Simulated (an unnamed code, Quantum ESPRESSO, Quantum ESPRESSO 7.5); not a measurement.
# STM maps of graphene, 3×3 cell, one C replaced by B

Wanted: constant-height and constant-current maps of graphene, 3×3 cell, one C replaced by B.

Calculated with Quantum ESPRESSO 7.5; plane-wave DFT, PBE, GBRV ultrasoft pseudopotentials (geometry and cross-check by the unnamed code with PAW datasets; geometry under PBE).

**1. The structure**

The cell holds 18 atoms: 1 B and 17 C. Its edges and angles: a = 7.401 Å, b = 7.401 Å, c = 15.000 Å, α = 90.0°, β = 90.0°, γ = 120.0°. It derives from C. Vacuum lies along c.

**2. Relaxation with the unnamed code**

A relaxation in the unnamed code fixes the structure of this slab for the runs on it.

The input, input.yaml:

```yaml
crystal:
  lattice:
    - [7.401, 0.0, 0.0]
    - [-3.7005, 6.4094540134, 0.0]
    - [0.0, 0.0, 15.0]
  atoms:
    - { symbol: B, position: [0.2222222222, 0.1111111111, 0.5], spin: 1.0 }
    - { symbol: C, position: [0.2222222222, 0.4444444444, 0.5] }
    - { symbol: C, position: [0.2222222222, 0.7777777778, 0.5] }
    - { symbol: C, position: [0.5555555556, 0.1111111111, 0.5] }
    - { symbol: C, position: [0.5555555556, 0.4444444444, 0.5] }
    - { symbol: C, position: [0.5555555556, 0.7777777778, 0.5] }
    - { symbol: C, position: [0.8888888889, 0.1111111111, 0.5] }
    - { symbol: C, position: [0.8888888889, 0.4444444444, 0.5] }
    - { symbol: C, position: [0.8888888889, 0.7777777778, 0.5] }
    - { symbol: C, position: [0.1111111111, 0.2222222222, 0.5] }
    - { symbol: C, position: [0.1111111111, 0.5555555556, 0.5] }
    - { symbol: C, position: [0.1111111111, 0.8888888889, 0.5] }
    - { symbol: C, position: [0.4444444444, 0.2222222222, 0.5] }
    - { symbol: C, position: [0.4444444444, 0.5555555556, 0.5] }
    - { symbol: C, position: [0.4444444444, 0.8888888889, 0.5] }
    - { symbol: C, position: [0.7777777778, 0.2222222222, 0.5] }
    - { symbol: C, position: [0.7777777778, 0.5555555556, 0.5] }
    - { symbol: C, position: [0.7777777778, 0.8888888889, 0.5] }
magnetization:
  spin_polarized: true
kpoints:
  mp_grid: { grid: [4, 4, 1] }
hamiltonian:
  xc: pbe
scf:
  occupations: { method: fermi_dirac, width: 0.05 }
  convergence: { dr2_threshold: 1.0e-08 }
relax:
  f_tol: 0.02
output:
  write_potential: true
  write_density: true
  volumetric_format: npy
```

Launch:

```console
$ dft run input.yaml --threads 4 --pin off --max-ram 8192MiB --backend cpu --events-out ev --progress --plain --runs-dir out
```

Numbers of over 12 decimals in the logs are rounded to 6 here.

What it wrote:

```text
Engine: dft, aarch64-unknown-linux-gnu
Pseudopotentials: kind: paw
Pseudopotential: B, paw, valence charge 3, recommended cutoff 420 eV (normal), B.paw
Pseudopotential: C, paw, valence charge 4, recommended cutoff 420 eV (normal), C.paw
Functional definition: PBE
  parameter kappa = 0.804
  parameter beta = 0.066725
  exchange = pbe_x(kappa = kappa, mu = beta*pi^2/3)
  correlation = pbe_c(beta = beta)
Crystal: 18 atoms, lattice volume = 711.546 Å³
Basis set: ecut = 420 eV, 13875 PW (Γ), exchange–correlation on 100×100×216 points (8 copies of the dense FFT grid, shifted against one another)
Bands: 54, of which v1, the nominal top of the filled ones, is band 36 counted from 1 (35 counted from 0)
Symmetry: 12 space group operations
Space group: P-6m2 (ITA 187), of the structure as read, at distance tolerance 8.9e-5 Å
Magnetic group: BNS 187.209 (UNI 1439), of the structure as read, at distance tolerance 8.9e-5 Å
k-points: 4 of 16 (time reversal used)
Non-local potential: B, projectors of the file, l = 0: 2, l = 1: 2, l = 2: 1
Non-local potential: C, projectors of the file, l = 0: 2, l = 1: 2, l = 2: 1
PAW form: soft (Blöchl's): semilocal exchange-correlation on the pseudo side does not see the compensation charge
PAW one-centre angular grid: B, 110 points (default); XC on 64 Gauss nodes
PAW one-centre angular grid: C, 110 points (default); XC on 64 Gauss nodes
Initial density: superposition of atomic densities (neutral atoms: chi_scale 0, normalization atom)
Starting moments: Σ|m| = 1 μB on 1 of 18 sites
Initial wavefunctions: pseudopotential atomic-orbital guess
Functional: x = pbe(κ = 0.804, μ = 0.219515), c = pbe(β = 0.066725)
SCF iter   1: F=—  HF=-4432.219121 eV  |F-HF|=—  |Δ(HF+E_count)|=         —  Δρ=3.40e-2 (↑3.16e-2 ↓3.40e-2)  dr2=2.97e1  dr2_m=1.29e-1  M=0.103 μB ∫|m|=0.200 μB  β_m=0.30  ethr=3.10e-3  ⟨swp⟩=13.6  Hψ=3041  notcnv=0  defer=28
preconditioner: auto → Resta (q_TF=auto, 1.858 Å⁻¹)  ε∞=1.5  [insulator: Δε(μ)=0.145 eV  Ē_g=15.855 eV  σ=0.050 eV  W_gap=0.61  n_scr=68 (ndim 8)  ℏωp=11.7 eV  f_vac=0.699  D(μ)=3.17/eV (n_scr^D=4)  ε∞_Penn≈1.5  vacuum switching on, ρ_ref=1.8e-2 e/Å³]
spin=Collinear: Resta preconditioning applied to the charge; magnetization (m = ρ↑ − ρ↓) channel mixes plain (no charge-response kernel on spin).
SCF iter   2: F=—  HF=-4424.553089 eV  |F-HF|=—  |Δ(HF+E_count)|=    7.67e0  Δρ=2.15e-2 (↑2.02e-2 ↓2.15e-2)  dr2=1.08e1  dr2_m=7.04e-2  M=0.053 μB ∫|m|=0.158 μB  β_m=0.30  ethr=3.10e-3  ⟨swp⟩=3.0  Hψ=878  notcnv=0  defer=100
SCF iter   3: F=—  HF=-4420.325550 eV  |F-HF|=—  |Δ(HF+E_count)|=    4.23e0  Δρ=5.66e-3 (↑5.19e-3 ↓5.66e-3)  dr2=3.64e-1  dr2_m=3.79e-2  M=0.030 μB ∫|m|=0.128 μB  β_m=0.30  ethr=3.10e-3  ⟨swp⟩=3.0  Hψ=864  notcnv=0  defer=99
SCF iter   4: F=—  HF=-4420.276425 eV  |F-HF|=—  |Δ(HF+E_count)|=   4.91e-2  Δρ=2.87e-3 (↑2.86e-3 ↓2.87e-3)  dr2=4.49e-2  dr2_m=2.09e-2  M=0.023 μB ∫|m|=0.101 μB  β_m=0.30  ethr=5.13e-4  ⟨swp⟩=3.4  Hψ=743  notcnv=0  defer=99
SCF iter   5: F=—  HF=-4420.302481 eV  |F-HF|=—  |Δ(HF+E_count)|=   2.61e-2  Δρ=1.36e-3 (↑1.36e-3 ↓1.36e-3)  dr2=1.50e-3  dr2_m=1.15e-2  M=0.018 μB ∫|m|=0.079 μB  β_m=0.30  ethr=6.32e-5  ⟨swp⟩=3.9  Hψ=706  notcnv=0  defer=96
SCF iter   6: F=—  HF=-4420.310541 eV  |F-HF|=—  |Δ(HF+E_count)|=   8.06e-3  Δρ=1.01e-3 (↑1.01e-3 ↓9.96e-4)  dr2=1.62e-4  dr2_m=6.49e-3  M=0.013 μB ∫|m|=0.063 μB  β_m=0.30  ethr=2.11e-6  ⟨swp⟩=2.8  Hψ=654  notcnv=0  defer=95
SCF iter   7: F=—  HF=-4420.315054 eV  |F-HF|=—  |Δ(HF+E_count)|=   4.51e-3  Δρ=7.55e-4 (↑7.55e-4 ↓7.52e-4)  dr2=4.90e-5  dr2_m=3.68e-3  M=0.010 μB ∫|m|=0.050 μB  β_m=0.30  ethr=2.27e-7  ⟨swp⟩=3.0  Hψ=719  notcnv=0  defer=95
Mixer restart at iter 7: flushing history
spin-set hold released at iteration 7 (site moments contracting): the magnetisation degrees of freedom join the quasi-Newton model from the next iteration; the mixer history was flushed
SCF iter   8: F=—  HF=-4420.317638 eV  |F-HF|=—  |Δ(HF+E_count)|=   2.58e-3  Δρ=5.70e-4 (↑5.69e-4 ↓5.70e-4)  dr2=2.38e-5  dr2_m=2.11e-3  M=0.007 μB ∫|m|=0.040 μB  β_m=0.65  ethr=6.90e-8  ⟨swp⟩=3.0  Hψ=760  notcnv=0  defer=95
SCF iter   9: F=—  HF=-4420.321319 eV  |F-HF|=—  |Δ(HF+E_count)|=   3.68e-3  Δρ=5.52e-5 (↑5.43e-5 ↓5.52e-5)  dr2=2.43e-6  dr2_m=1.92e-5  M=0.000 μB ∫|m|=0.006 μB  β_m=0.82  ethr=3.36e-8  ⟨swp⟩=4.0  Hψ=1014  notcnv=0  defer=95
SCF iter  10: F=—  HF=-4420.321350 eV  |F-HF|=—  |Δ(HF+E_count)|=   3.12e-5  Δρ=2.20e-5 (↑2.20e-5 ↓1.70e-5)  dr2=1.03e-5  dr2_m=1.18e-6  M=0.000 μB ∫|m|=0.002 μB  β_m=0.75  ethr=3.42e-9  ⟨swp⟩=3.5  Hψ=1010  notcnv=0  defer=94
SCF iter  11: F=—  HF=-4420.321350 eV  |F-HF|=—  |Δ(HF+E_count)|=   3.08e-7  Δρ=1.06e-5 (↑5.99e-6 ↓1.06e-5)  dr2=2.17e-6  dr2_m=2.19e-7  M=-0.000 μB ∫|m|=0.001 μB  β_m=0.64  ethr=3.42e-9  ⟨swp⟩=3.0  Hψ=747  notcnv=0  defer=94
SCF iter  12: F=—  HF=-4420.321349 eV  |F-HF|=—  |Δ(HF+E_count)|=   1.63e-7  Δρ=3.88e-6 (↑2.97e-6 ↓3.88e-6)  dr2=2.47e-7  dr2_m=3.97e-8  M=-0.000 μB ∫|m|=0.000 μB  β_m=0.56  ethr=3.06e-9  ⟨swp⟩=2.0  Hψ=533  notcnv=0  defer=94
SCF iter  13: F=—  HF=-4420.321349 eV  |F-HF|=—  |Δ(HF+E_count)|=   1.51e-8  Δρ=1.45e-6 (↑1.24e-6 ↓1.45e-6)  dr2=5.03e-9  dr2_m=1.13e-8  M=-0.000 μB ∫|m|=0.000 μB  β_m=0.77  ethr=1.41e-11  ⟨swp⟩=6.9  Hψ=2638  notcnv=0
SCF iter  14: F=—  HF=-4420.321349 eV  |F-HF|=—  |Δ(HF+E_count)|=   1.65e-8  Δρ=5.35e-7 (↑3.62e-7 ↓5.35e-7)  dr2=4.55e-9  dr2_m=7.87e-10  M=-0.000 μB ∫|m|=0.000 μB  β_m=0.66  ethr=7.08e-12  ⟨swp⟩=8.4  Hψ=2285  notcnv=0
SCF iter  15: F=-4420.321349 eV  HF=-4420.321349 eV  |F-HF|=1.92e-10  |Δ(HF+E_count)|=  1.43e-10  Δρ=1.26e-7 (↑9.11e-8 ↓1.26e-7)  dr2=2.92e-10  dr2_m=4.66e-11  M=-0.000 μB ∫|m|=0.000 μB  ethr=6.41e-12  ⟨swp⟩=7.2  Hψ=2103  notcnv=0
WARN: the starting moments were not kept: the SCF closed with an absolute magnetisation of 1.3e-5 μB, where they sum to 1 μB in size (1 site). That is at most 0.1 of that sum. Measured as dr2_m measures the in/out step, that magnetisation stands 9.8e-12 eV from none, at or under the dr2_threshold of 1.0e-8 eV: it is no larger than a step whose dr2_m would equal this threshold. The system may hold no moment; this SCF  [...]
SCF 1 converged in 15 iterations: F = -4420.321349 eV  dr2 = 2.92e-10
  greatest PAW one-centre occupation: 0.688 electrons in one spin orbital (limit 2), on the C atom at site 12 (counted from 0), in its partial waves of l = 0
relax step   1: F+E_penalty+E_count = -4420.32134936 eV  Δ(F+E_penalty+E_count) = +0.000e0 eV  max|allowed force component| = 3.599e0 eV/Å  Δτ_max = 0.0000 Å  (15 SCF iters, accepted)
Initial density: handed on by an earlier stage of this run
[...]
greatest PAW one-centre occupation: 0.685 electrons in one spin orbital (limit 2), on the C atom at site 12 (counted from 0), in its partial waves of l = 0
relax step   3: F+E_penalty+E_count = -4420.62827921 eV  Δ(F+E_penalty+E_count) = -3.921e-2 eV  max|allowed force component| = 8.219e-2 eV/Å  Δτ_max = 0.0189 Å  (7 SCF iters, accepted)
SCF iter   1: F=—  HF=-4420.628526 eV  |F-HF|=—  |Δ(HF+E_count)|=         —  Δρ=5.03e-5 (↑5.03e-5 ↓5.03e-5)  dr2=8.34e-5  dr2_m=8.74e-12  M=0.000 μB ∫|m|=0.000 μB  β_m=0.30  ethr=1.66e-6  ⟨swp⟩=4.2  Hψ=882  notcnv=0  defer=84
preconditioner: auto → Resta (q_TF=auto, 1.858 Å⁻¹)  ε∞=1.7  [insulator: Δε(μ)=0.408 eV  Ē_g=13.878 eV  σ=0.050 eV  W_gap=0.97  n_scr=68 (ndim 8)  ℏωp=11.7 eV  f_vac=0.735  D(μ)=0.57/eV (n_scr^D=0)  ε∞_Penn≈1.7  vacuum switching on, ρ_ref=1.4e-2 e/Å³]
spin=Collinear: Resta preconditioning applied to the charge; magnetization (m = ρ↑ − ρ↓) channel mixes plain (no charge-response kernel on spin).
SCF iter   2: F=—  HF=-4420.628506 eV  |F-HF|=—  |Δ(HF+E_count)|=   1.96e-5  Δρ=2.62e-5 (↑2.62e-5 ↓2.62e-5)  dr2=1.55e-5  dr2_m=3.39e-12  M=0.000 μB ∫|m|=0.000 μB  β_m=0.41  ethr=1.18e-7  ⟨swp⟩=2.2  Hψ=675  notcnv=0  defer=84
SCF iter   3: F=—  HF=-4420.628503 eV  |F-HF|=—  |Δ(HF+E_count)|=   3.16e-6  Δρ=8.33e-6 (↑8.33e-6 ↓8.32e-6)  dr2=7.37e-7  dr2_m=1.32e-12  M=0.000 μB ∫|m|=0.000 μB  β_m=0.53  ethr=2.18e-8  ⟨swp⟩=2.0  Hψ=558  notcnv=0  defer=84
SCF iter   4: F=—  HF=-4420.628506 eV  |F-HF|=—  |Δ(HF+E_count)|=   3.10e-6  Δρ=2.44e-6 (↑2.44e-6 ↓2.44e-6)  dr2=1.13e-7  dr2_m=2.78e-13  M=0.000 μB ∫|m|=0.000 μB  β_m=0.53  ethr=1.04e-9  ⟨swp⟩=2.0  Hψ=563  notcnv=0  defer=84
SCF iter   5: F=-4420.628506 eV  HF=-4420.628506 eV  |F-HF|=9.82e-10  |Δ(HF+E_count)|=   7.94e-9  Δρ=4.20e-7 (↑4.19e-7 ↓4.20e-7)  dr2=3.53e-9  dr2_m=3.86e-14  M=0.000 μB ∫|m|=0.000 μB  ethr=1.41e-11  ⟨swp⟩=7.0  Hψ=2447  notcnv=0
the starting moments were not kept: the SCF closed with an absolute magnetisation of 3.5e-7 μB, where they sum to 1 μB in size (1 site). That is at most 0.1 of that sum. Measured as dr2_m measures the in/out step, that magnetisation stands 7.6e-15 eV from none, at or under the dr2_threshold of 1.0e-8 eV: it is no larger than a step whose dr2_m would equal this threshold.
SCF 4 converged in 5 iterations: F = -4420.628506 eV  dr2 = 3.53e-9
relax step   4: F+E_penalty+E_count = -4420.62850639 eV  Δ(F+E_penalty+E_count) = -2.272e-4 eV  max|allowed force component| = 1.286e-2 eV/Å  Δτ_max = 0.0010 Å  (5 SCF iters, accepted)
NSCF: frozen V_eff on 4 k-points
the search or the solves at the SCF's close seem to have found levels that the self-consistency loop had missed (the run counts 4). By its estimate they hold under 1e-12 electrons; where the run keeps them, the occupations were computed again with them
WARN: The input density's exchange-correlation potential varies sharply where the density is thin. Do not read a vacuum level from v_tot or v_xc, or from such a field of the output density. On a cell that repeats whose density bears no net charge and no dipole along the vacuum's axis use v_es (v_loc + v_h of the components); under efield.dipole_correction with no amplitude use v_es + v_field, which holds any external [...]
SCF converged after 5 iterations
Magnetization: 0.0000 μB (35.5000 up, 35.5000 down)
Absolute magnetization: 0.0000 μB (∫|ρ↑−ρ↓|, with the PAW one-centre terms)
Spin contamination: 0.0000 ħ² per cell (⟨S²⟩ above its minimum at these occupations)
Per-site moments (μB) at R_I (Å): [(3.504208874020097e-9, 0.610506), (-1.234860615811939e-8, 0.578659), (-1.234860613059005e-8, 0.578659), (-1.2348606146598056e-8, 0.578659), (-1.2348606163016841e-8, 0.578659), (-1.2851383479508386e-8, 0.588315), (-1.2348606152031315e-8, 0.578659), (-1.140632058863174e-9, 0.587614), (-1.2348606139420188e-8, 0.578659), (-3.1901624594848833e-10, 0.578659), (1.263598017120282e-8, 0.581508), (-3.1901623571198065e-10, 0.578659), (-3.190162542473793e-10, 0.578659), (1.6662982465768895e-8, 0.588315), (1.6662982474021524e-8, 0.588315), (1.2635980167638559e-8, 0.581508), (1.263598016800687e-8, 0.581508), (1.6662982467315306e-8, 0.588315)]
Free energy (F): -4420.628506 eV
Harris-Foulkes:  -4420.628506 eV  (|F-HF|=9.82e-10)
Internal energy: -4420.620926 eV  (E = F + TS)
E sigma→0 (E₀):  -4420.624716 eV
Entropy (-TS):   -0.007581 eV (-0.421 meV/atom)
Fermi energy:    -2.784215 eV
--- Per-component energies (eV) ---
  E_band       = -756.238556
  E_kinetic    = 1602.255890
  E_local      = -20735.821936  (includes V_loc(G=0)·N_el)
  E_nonlocal   = 479.838418
  E_hartree    = 9533.530536
  E_xc         = -849.921718
  E_vxc        = -1050.426035  (∫ρ·V_xc dr)
  E_paw        = -1768.224821  (= ΣΔE_a)
  E_vpaw       = -119.145986  (= ΣTr[D̂ρ^β])
  E_aug_tail   = 0.000126  (compensation charges beyond the density's cutoff)
  E_ewald      = 7317.722579
  E_smearing   = -0.007581  (= −TS)
  E_closure    = -0.000000  (closes the sum)
  Σ components = -4420.628506   (vs F -4420.628506, Δ=0.00e0)
--- Forces (eV/Å), atoms counted from 1 ---
  atom   1  B      0.00000000    -0.00000000     0.00000000
  atom   2  C      0.00862873    -0.00987050     0.00000000
  atom   3  C     -0.00423374     0.01240795     0.00000000
  atom   4  C     -0.01286247    -0.00253745     0.00000000
  atom   5  C     -0.00862873    -0.00987050     0.00000000
  atom   6  C      0.00000000    -0.00000000     0.00000000
  atom   7  C      0.01286247    -0.00253745     0.00000000
  atom   8  C      0.00000000    -0.00000000     0.00000000
  atom   9  C      0.00423374     0.01240795     0.00000000
  atom  10  C     -0.00517263     0.00298642     0.00000000
  atom  11  C      0.00185144     0.00106893    -0.00000000
  atom  12  C     -0.00000000    -0.00597284    -0.00000000
  atom  13  C      0.00517263     0.00298642    -0.00000000
  atom  14  C      0.00000000     0.01185290    -0.00000000
  atom  15  C      0.01026491    -0.00592645    -0.00000000
  atom  16  C      0.00000000    -0.00213785    -0.00000000
  atom  17  C     -0.00185144     0.00106893    -0.00000000
  atom  18  C     -0.01026491    -0.00592645    -0.00000000
  max |Σ_I F_I| component: 5.29e-17 eV/Å
--- Band table (eV; the first three rows and the last of 8) ---
  k-point 0 ↑: bands = [... 32 lower, -4.0194, -4.0194, -1.7248, -1.6238, -1.6238, -0.9406, 1.4977, 2.3821, ... 14 higher]
  k-point 1 ↑: bands = [... 32 lower, -4.5181, -4.2951, -3.0498, -2.5878, -0.3533, -0.0180, 1.2255, 1.7203, ... 14 higher]
  k-point 2 ↑: bands = [... 32 lower, -4.4309, -4.2979, -4.1569, -3.1955, 0.1050, 0.7401, 0.8888, 1.0713, ... 14 higher]
  k-point 3 ↓: bands = [... 32 lower, -4.4413, -4.1985, -3.7362, -2.9961, -0.0642, 0.2784, 0.6113, 1.3748, ... 14 higher]
--- Relaxed structure (4 steps of the walk, 4 accepted, 0 SCFs on fresh bases) ---
  F+E_penalty+E_count = -4420.62850639 eV   max|allowed force component| = 1.286e-2 eV/Å
  atoms:
    - { symbol: B, position: [0.222222, 0.111111, 0.500000] }
    - { symbol: C, position: [0.220879, 0.445365, 0.500000] }
    - { symbol: C, position: [0.220879, 0.775514, 0.500000] }
    - { symbol: C, position: [0.557819, 0.112455, 0.500000] }
    - { symbol: C, position: [0.557819, 0.445365, 0.500000] }
    - { symbol: C, position: [0.555556, 0.777778, 0.500000] }
    - { symbol: C, position: [0.887969, 0.112455, 0.500000] }
    - { symbol: C, position: [0.888889, 0.444444, 0.500000] }
    - { symbol: C, position: [0.887969, 0.775514, 0.500000] }
    - { symbol: C, position: [0.106767, 0.226567, 0.500000] }
    - { symbol: C, position: [0.111142, 0.555571, 0.500000] }
    - { symbol: C, position: [0.106767, 0.880200, 0.500000] }
    - { symbol: C, position: [0.453133, 0.226567, 0.500000] }
    - { symbol: C, position: [0.444297, 0.555260, 0.500000] }
    - { symbol: C, position: [0.444297, 0.889037, 0.500000] }
    - { symbol: C, position: [0.777763, 0.222192, 0.500000] }
    - { symbol: C, position: [0.777763, 0.555571, 0.500000] }
    - { symbol: C, position: [0.778073, 0.889037, 0.500000] }
```

Wall time 22 s (4 threads of Arm Neoverse V2, shared host); peak memory 1.2 GiB.

Step by step:

| step | energy less that of the first step (eV) | largest force component (eV/Å) |
| --- | --- | --- |
| 1 | 0.0000 | 3.5990 |
| 2 | -0.2677 | 1.2938 |
| 3 | -0.3069 | 0.0822 |
| 4 | -0.3072 | 0.0129 |

Forces are held to the 12 operations that the run works with; a distortion that breaks them can't arise in this run.

The atoms that moved most (Å):

| atom | dx | dy | dz | length |
| --- | --- | --- | --- | --- |
| C13 | 0.048 | 0.028 | 0.000 | 0.056 |
| C12 | 0.000 | -0.056 | 0.000 | 0.056 |
| C10 | -0.048 | 0.028 | 0.000 | 0.056 |
| C5 | 0.013 | 0.006 | 0.000 | 0.015 |
| C4 | 0.012 | 0.009 | 0.000 | 0.015 |
| C2 | -0.013 | 0.006 | 0.000 | 0.015 |
| C3 | -0.002 | -0.015 | 0.000 | 0.015 |
| C9 | 0.002 | -0.015 | 0.000 | 0.015 |

The relaxation lowers the energy by 17 meV an atom.

Read from the output:

```
free energy             : -4420.6285 eV
energy at zero smearing : -4420.6247 eV
smearing term TS        : 0.007581 eV
Fermi energy            : -2.784 eV
symmetry operations     : 12
```

[end of part 1 of 5]

[Logs are printed without paths, hosts, clocks, repeated set-up lines and the standing remarks that a program may print on its own settings, such as how far it seeks lower states.]

[Hosts, paths, dates, database ids (printed as entryN), source tags and the programs' standing remarks are cut or masked in the printed files.]

[Maps of the electrostatic potential energy from the unnamed code leave out the sawtooth potential of an applied field or a dipole correction, so their vacuum need not be flat; planar profiles and work functions include it.]
